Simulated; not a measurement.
# Phonons of Zn (P6_3/mmc, 2 atoms in the cell) against volume, part 2 of 3

Wanted: Grüneisen parameters and pressure coefficients of the modes of Zn (P6_3/mmc, 2 atoms in the cell).

DFT PBEsol, scalar-relativistic, plane waves, PAW; PAW set soft_1.

So far. Step 3 (Tight relaxation): The forces vanish by symmetry and the pressure is 0.000 GPa, within the tolerances set. The cell now holds 14.26 Å³/atom.

The database entry behind the starting cell differs from later determinations by our own check (about 0.3 % long), so it need not match the best structure at ambient conditions.

**4. Modes at rest**

The force constants come from the linear response of the density to a displacement.

The modes at rest are the reference of the series.

input.yaml reads:

```yaml
crystal:
  lattice:
    - [2.5906392331, 0.0, 0.0]
    - [-1.2953196165, 2.243559388, 0.0]
    - [0.0, 0.0, 4.9058311788]
  atoms:
    - { symbol: Zn, position: [0.3333333333, 0.6666666667, 0.25] }
    - { symbol: Zn, position: [0.6666666667, 0.3333333333, 0.75] }
kpoints:
  mp_grid: { grid: [18, 18, 8] }
hamiltonian:
  xc: pbesol
  pseudopotentials: { kind: paw, paw: { folder: soft_1 }, xc_functional: pbe }
scf:
  occupations: { method: methfessel_paxton, width: 0.2 }
output:
  eigenvalues: true
phonons:
  method: dfpt
```

Started as:

```bash
> dft run input.yaml --threads 4 --pin off --max-ram 10240MiB --backend cpu --events-out ev --progress --plain --runs-dir out
```

Numbers of over 12 decimals in the logs are rounded to 6 here.

Output:

```text
zone centre: on kpoints.mp_grid the ground state, and the responses unless they are solved on pairs of k-points, stand on 455 of the mesh's 2592 k-points, reduced under 4 symmetry operations, with k and −k counted as one. Each operation leaves every solved displacement unchanged or reverses it
[...]
Crystal: 2 atoms, lattice volume = 28.514 Å³
Basis set: ecut = 420 eV, 563 PW (Γ), exchange–correlation on 36×36×72 points (8 copies of the dense FFT grid, shifted against one another)
Bands: 16, of which v1, the nominal top of the filled ones, is band 12 counted from 1 (11 counted from 0)
Symmetry: 24 space group operations
k-points: 455 of 2592 (irreducible under 4 space group operations, time reversal used)
[...]
SCF iter   1: F=—  HF=-6562.123150 eV  |F-HF|=—  |Δ(HF+E_count)|=         —  Δρ=6.93e-2  dr2=1.02e0  ethr=3.10e-3  ⟨swp⟩=5.8  Hψ=43115  notcnv=0
[...]
SCF iter   8: F=-6561.815484 eV  HF=-6561.815484 eV  |F-HF|=1.82e-12  |Δ(HF+E_count)|=  1.11e-10  S|Δr|=    0.00e0  Δρ=1.23e-7  dr2=1.84e-12  ethr=1.00e-12  ⟨swp⟩=5.5  Hψ=44046  notcnv=0
SCF 1 converged in 8 iterations: F = -6561.815484 eV  dr2 = 1.84e-12
[...]
DFPT response loops at Γ: preconditioner auto → Kerker (q_TF=auto, 2.651 Å⁻¹) (partly filled bands, converged f_vac=0.000); β = 1.00, the filter's whole step (`scf.mixing.beta` (0.50) is not read by the response loops under this deck's `scf.mixing.preconditioner`; to damp them name `kerker` or `kerker_dos`, under which they read `scf.mixing.beta`, and type it under 1.00, their step now; both keys bind the ground state too); Broyden in place of MSR1
SCF converged after 8 iterations
[...]
Free energy (F): -6561.815484 eV
[...]
Internal energy: -6561.815371 eV  (E = F + TS)
E sigma→0 (E₀):  -6561.815456 eV
Entropy (-TS):   -0.000113 eV (-0.057 meV/atom)
Fermi energy:    11.917778 eV
[...]
--- Band table (eV; the first three rows and the last of 455) ---
  k-point 0: bands = [... 8 lower, 4.4518, 4.6662, 4.6662, 7.7314, 8.6075, 25.2149, 28.9909, 30.4102]
  k-point 1: bands = [... 8 lower, 4.4628, 4.6602, 4.6602, 6.6028, 9.9518, 23.6473, 30.5077, 30.5077]
  k-point 2: bands = [... 8 lower, 4.4923, 4.6424, 4.6424, 5.3780, 11.8424, 21.1325, 30.7928, 30.7928]
  k-point 454: bands = [... 8 lower, 4.7186, 4.7186, 9.0207, 9.0207, 16.0106, 16.0106, 17.6407, 17.6407]
--- Phonons (Γ-DFPT): 2 representative perturbations + reference, on 455 of 2592 k-points (Σ response iterations 7) ---
  k mesh reduced under 4 symmetry operations, with k and −k counted as one. Each operation leaves every solved displacement unchanged or reverses it
  ASR residual: 3.405e-5 → 0.000e0 eV/Å²; symmetrization residual: 2.086e-10 eV/Å²
  ASR residual per site (eV/Å²): 3.40e-5 3.40e-5
  Γ frequencies (cm⁻¹): 0.00 0.00 0.00 73.09 73.09 141.74
  non-analytic LO–TO correction: not included (Born effective charges unavailable; polar crystals: no LO–TO splitting at Γ)
```

Run time: 13 s. Hardware: 4 threads of AMD EPYC 7B13 (Zen 3), shared host; peak memory 1.1 GiB.

In the SCF lines HF is the Harris–Foulkes energy and dr2 the Hartree energy of the density residual, in eV; the loop may stop once dr2 is under the threshold and the program's other checks hold. Hψ counts applications of the Hamiltonian.

This step gave:

| Item | Value |
| --- | --- |
| sum-rule residual before enforcement | 3.40e-5 eV/Å² |
| point group | 6/mmm |
| highest optical mode at the zone centre (no LO-TO term) | 141.7 cm⁻¹ |
| lowest optical zone-centre mode | 73.09 cm⁻¹ |

Patterns of degenerate modes are one choice out of their space. Modes at Γ:

```
mode  frequency (cm⁻¹)  symmetry
   1               0.0  acoustic
   2               0.0  acoustic
   3               0.0  acoustic
   4              73.1       E2g
   5              73.1       E2g
   6             141.7       B1g
```

Displacements in mode 5 (73.1 cm⁻¹), the largest set to 1:
```
Zn1  0.00  1.00  0.00
Zn2  0.00 -1.00  0.00
```

Displacements in mode 6 (141.7 cm⁻¹), the largest set to 1:
```
Zn1  0.00  0.00  1.00
Zn2  0.00  0.00 -1.00
```

Before it was imposed, the acoustic sum rule was missed by 3.4e-5 eV/Å². Small misses are needed for a sound result but don't prove that mesh and cutoff are converged. The lowest optical mode is real, 73.1 cm⁻¹.

**5. Relaxation of a member: 1.06 times the volume at rest**

The cell is set to 1.06 times the volume at rest, and shape and atoms relax at that volume.

input.yaml, the sections that differ from step 4:

```yaml
crystal:
  lattice:
    - [2.6212761803, 0.0, 0.0]
    - [-1.3106380902, 2.2700917625, 0.0]
    - [0.0, 0.0, 5.0793340843]
  atoms:
    - { symbol: Zn, position: [0.3333333333, 0.6666666667, 0.25] }
    - { symbol: Zn, position: [0.6666666667, 0.3333333333, 0.75] }
output:
  forces: true
  stress: true
  eigenvalues: true
relax:
  adjacent_minimum: "off"
  f_tol: 0.001
  max_steps: 60
  cell: { stress_tol: 0.01, fix: [volume] }
# kpoints, hamiltonian, scf: as in step 4
# phonons: removed
```

Output:

```text
[...]
Crystal: 2 atoms, lattice volume = 30.225 Å³
Basis set: ecut = 420 eV, 623 PW (Γ), exchange–correlation on 36×36×72 points (8 copies of the dense FFT grid, shifted against one another)
Bands: 16, of which v1, the nominal top of the filled ones, is band 12 counted from 1 (11 counted from 0)
Symmetry: 24 space group operations
[...]
k-points: 185 of 2592
[...]
--- Relaxed structure (4 steps of the walk, 4 accepted, 1 SCFs on fresh bases) ---
[...]
cell:  # Å, volume = 30.2248 Å³
    - [2.614260, 2.87902952390105e-11, 0]
    - [-1.307130, 2.264015, -1.1273922733136018e-19]
    - [0, -2.5225420817262067e-19, 5.106636]
  atoms:
    - { symbol: Zn, position: [0.333333, 0.666667, 0.250000] }
    - { symbol: Zn, position: [0.666667, 0.333333, 0.750000] }
[key lines of the parts left out:]
SCF converged after 6 iterations
Free energy (F): -6561.794444 eV
Fermi energy:    10.847375 eV
P = ⅓ Tr σ = -3.8075 GPa (-38.075 kbar)
```

The job ended after 5 s (4 threads; peak memory 0.46 GiB; 18 s of CPU time).

Relaxation path:

```
step  energy less that of the first step (eV)  largest force component (eV/Å)  pressure (GPa)  volume (Å³)
   1                                   0.0000                          0.0000           -4.04        30.22
   2                                  -0.0003                          0.0000           -3.93        30.22
   3                                  -0.0004                          0.0000           -3.79        30.22
   4                                  -0.0004                          0.0000           -3.81        30.22
  5*                                  -0.0004                          0.0000           -3.81        30.22
```

Relaxation steps marked * repeat the geometry before them on a plane-wave basis chosen anew for their cell, so energy and pressure can jump there.

The run keeps the 24 symmetry operations that it works with, so distortions that break them were not tested.

```
conventional cell, symmetrised  before  after  change
                         a (Å)   2.621  2.614  -0.3 %
                         b (Å)   2.621  2.614  -0.3 %
                         c (Å)   5.079  5.107  +0.5 %
              volume (Å³/atom)   15.11  15.11  +0.0 %
```

The relaxed structure:

```cif
data_structure
_symmetry_space_group_name_H-M 'P 1'
_symmetry_Int_Tables_number 1
_cell_length_a 2.6143
_cell_length_b 2.6143
_cell_length_c 5.1066
_cell_angle_alpha 90.000
_cell_angle_beta 90.000
_cell_angle_gamma 120.000
_cell_volume 30.22
loop_
_atom_site_label
_atom_site_type_symbol
_atom_site_fract_x
_atom_site_fract_y
_atom_site_fract_z
_atom_site_occupancy
Zn1 Zn 0.33333 0.66667 0.25000 1
Zn2 Zn 0.66667 0.33333 0.75000 1
```

This step gave:

```
pressure        : -3.807 GPa
volume per atom : 15.11 Å³
```

The forces vanish by symmetry, at a pressure of -3.81 GPa.

**6. Zone-centre modes of the member: 1.06 times the volume at rest**

The zone-centre modes follow for 1.06 times the volume at rest.

input.yaml, the sections that differ from step 5:

```yaml
crystal:
  lattice:
    - [2.6142596833, 0.0, 0.0]
    - [-1.3071298417, 2.2640152978, 0.0]
    - [0.0, 0.0, 5.106635855]
  atoms:
    - { symbol: Zn, position: [0.3333333333, 0.6666666667, 0.25] }
    - { symbol: Zn, position: [0.6666666667, 0.3333333333, 0.75] }
output:
  eigenvalues: true
phonons:
  method: dfpt
# kpoints, hamiltonian, scf: as in step 5
# relax: removed
```

Output:

```text
[...]
Crystal: 2 atoms, lattice volume = 30.225 Å³
Basis set: ecut = 420 eV, 623 PW (Γ), exchange–correlation on 36×36×72 points (8 copies of the dense FFT grid, shifted against one another)
Bands: 16, of which v1, the nominal top of the filled ones, is band 12 counted from 1 (11 counted from 0)
Symmetry: 24 space group operations
k-points: 455 of 2592 (irreducible under 4 space group operations, time reversal used)
[...]
SCF iter   1: F=—  HF=-6562.072221 eV  |F-HF|=—  |Δ(HF+E_count)|=         —  Δρ=6.35e-2  dr2=9.31e-1  ethr=3.10e-3  ⟨swp⟩=5.7  Hψ=42583  notcnv=0
[...]
SCF iter   8: F=-6561.794444 eV  HF=-6561.794444 eV  |F-HF|=1.82e-12  |Δ(HF+E_count)|=  2.36e-10  S|Δr|=    0.00e0  Δρ=1.71e-7  dr2=2.74e-12  ethr=1.00e-12  ⟨swp⟩=5.4  Hψ=43387  notcnv=0
SCF 1 converged in 8 iterations: F = -6561.794444 eV  dr2 = 2.74e-12
[...]
SCF converged after 8 iterations
[...]
Free energy (F): -6561.794444 eV
[...]
Internal energy: -6561.795196 eV  (E = F + TS)
E sigma→0 (E₀):  -6561.794632 eV
Entropy (-TS):   0.000752 eV (0.376 meV/atom)
Fermi energy:    10.847375 eV
[...]
--- Band table (eV; the first three rows and the last of 455) ---
  k-point 0: bands = [... 8 lower, 3.6787, 3.8424, 3.8424, 7.0125, 7.3235, 22.8335, 26.6688, 29.3750]
  k-point 1: bands = [... 8 lower, 3.6866, 3.8375, 3.8375, 5.7706, 8.7647, 21.4363, 28.1776, 29.4624]
  k-point 2: bands = [... 8 lower, 3.7081, 3.8231, 3.8231, 4.6172, 10.5308, 19.1289, 29.7174, 29.7174]
  k-point 454: bands = [... 8 lower, 3.8819, 3.8819, 8.2609, 8.2609, 15.1106, 15.1106, 16.7108, 16.7108]
[...]
ASR residual: 7.330e-6 → 0.000e0 eV/Å²; symmetrization residual: 1.612e-10 eV/Å²
  ASR residual per site (eV/Å²): 7.33e-6 7.33e-6
  Γ frequencies (cm⁻¹): 0.00 0.00 0.00 62.78 62.78 109.77
[...]
```

Run time: 13 s. Hardware: 4 threads; peak memory 1.1 GiB; 46 s of CPU time.

This step gave:

| Item | Value |
| --- | --- |
| sum-rule residual before enforcement | 7.33e-6 eV/Å² |
| highest optical mode at the zone centre (no LO-TO term) | 109.8 cm⁻¹ |
| lowest optical zone-centre mode | 62.78 cm⁻¹ |

Patterns of degenerate modes are one choice out of their space. Modes at Γ:

```
mode  frequency (cm⁻¹)  symmetry
   1               0.0  acoustic
   2               0.0  acoustic
   3               0.0  acoustic
   4              62.8       E2g
   5              62.8       E2g
   6             109.8       B1g
```

Displacements in mode 4 (62.8 cm⁻¹), the largest set to 1:
```
Zn1  0.00  1.00  0.00
Zn2  0.00 -1.00  0.00
```

Displacements in mode 6 (109.8 cm⁻¹), the largest set to 1:
```
Zn1  0.00  0.00  1.00
Zn2  0.00  0.00 -1.00
```

The lowest optical mode is real, 62.8 cm⁻¹, and the highest lies at 109.8 cm⁻¹.

Between step 4 and this run (volume ratio 1.06) the value for the highest optical mode at the zone centre (no LO-TO term) moves from 142 cm⁻¹ to 110 cm⁻¹ (-23 %).

**7. A member of the series: 0.9 times the volume at rest**

The cell is set to 0.9 times the volume at rest, and shape and atoms relax at that volume.

input.yaml, the sections that differ from step 6:

```yaml
crystal:
  lattice:
    - [2.5441765071, 0.0, 0.0]
    - [-1.2720882535, 2.2033214869, 0.0]
    - [0.0, 0.0, 4.5779865139]
  atoms:
    - { symbol: Zn, position: [0.3333333333, 0.6666666667, 0.25] }
    - { symbol: Zn, position: [0.6666666667, 0.3333333333, 0.75] }
output:
  forces: true
  stress: true
  eigenvalues: true
relax:
  adjacent_minimum: "off"
  f_tol: 0.001
  max_steps: 60
  cell: { stress_tol: 0.01, fix: [volume] }
# kpoints, hamiltonian, scf: as in step 6
# phonons: removed
```

Output:

```text
[...]
Crystal: 2 atoms, lattice volume = 25.663 Å³
Basis set: ecut = 420 eV, 513 PW (Γ), exchange–correlation on 36×36×64 points (8 copies of the dense FFT grid, shifted against one another)
Bands: 16, of which v1, the nominal top of the filled ones, is band 12 counted from 1 (11 counted from 0)
Symmetry: 24 space group operations
[...]
k-points: 185 of 2592
[...]
--- Relaxed structure (8 steps of the walk, 8 accepted, 2 SCFs on fresh bases) ---
[...]
cell:  # Å, volume = 25.6625 Å³
    - [2.614094, -2.966074670448251e-11, -1.2594384286085009e-18]
    - [-1.307047, 2.263872, 6.297192142918438e-19]
    - [-2.266231185263584e-18, 0, 4.336373]
  atoms:
    - { symbol: Zn, position: [0.333333, 0.666667, 0.250000] }
    - { symbol: Zn, position: [0.666667, 0.333333, 0.750000] }
[key lines of the parts left out:]
SCF converged after 6 iterations
Free energy (F): -6561.739915 eV
Fermi energy:    13.796992 eV
P = ⅓ Tr σ = 9.2951 GPa (92.951 kbar)
```

The job ended after 9.3 s (4 threads; peak memory 0.45 GiB; 34 s of CPU time).

(Continued in part 3 of 3.)

[Logs are printed without paths, hosts, clocks, repeated set-up lines and the standing remarks that a program may print on its own settings, such as how far it seeks lower states.]

[Hosts, paths, dates, database ids (printed as entryN), source tags and the programs' standing remarks are cut or masked in the printed files.]
